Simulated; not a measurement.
# Calculated records

Some values are withheld and marked by numbers in brackets.

```
! title: 3-layer 2H-MoSSe (2H stacking) in a perpendicular field
! method: plane-wave DFT, PBE-D3(BJ), built-in PAW (and 1 further level or step)
! program: unnamed code
! settings of one run: cutoff 420 eV, 18×18×1 k-mesh, smearing width 0.02585 eV, 3 layers, stack 3-layer 2H-MoSSe (2H stacking), PAW set soft 2
! cost: 12 runs, 15 min in all on 4 threads of Arm Neoverse V1, shared host (the runs of this entry)
! notes: The program’s warnings: xc potential rough in thin density. Semilocal functionals give gaps that are too small, and excitons are not included. Spin-orbit coupling is left out, which matters for the bands of elements this heavy.
! gap without field: 0.234 eV
! ionisation energy, upper face: 5.83 eV
! electron affinity, upper face: 5.60 eV
! step between the vacuum levels: [1]
! equivalent conductor thickness, atoms held: 16.5 Å
CELL_PARAMETERS angstrom
3.21373 0.00000 0.00000
-1.60687 2.78317 0.00000
0.00000 0.00000 33.66123
ATOMIC_POSITIONS crystal
Se 0.33333 0.66667 0.26737
Mo 0.00000 0.00000 0.31817
S 0.33333 0.66667 0.36370
Se 0.00000 0.00000 0.45191
Mo 0.33333 0.66667 0.50265
S 0.00000 0.00000 0.54816
Se 0.33333 0.66667 0.63629
Mo 0.00000 0.00000 0.68706
S 0.33333 0.66667 0.73263
```

**Question.** What are the withheld values?

[1] step between the vacuum levels (2H-MoSSe 3 layers, 2H (AA')): 2.03 eV. The two faces differ: the vacuum level above lies 2.03 eV higher than the one below.

[Logs are printed without paths, hosts, clocks, repeated set-up lines and the standing remarks that a program may print on its own settings, such as how far it seeks lower states.]

[Hosts, paths, dates, database ids (printed as entryN), source tags and the programs' standing remarks are cut or masked in the printed files.]

[Maps of the electrostatic potential energy from the program leave out the sawtooth potential of an applied field or a dipole correction, so their vacuum need not be flat; planar profiles and work functions include it.]
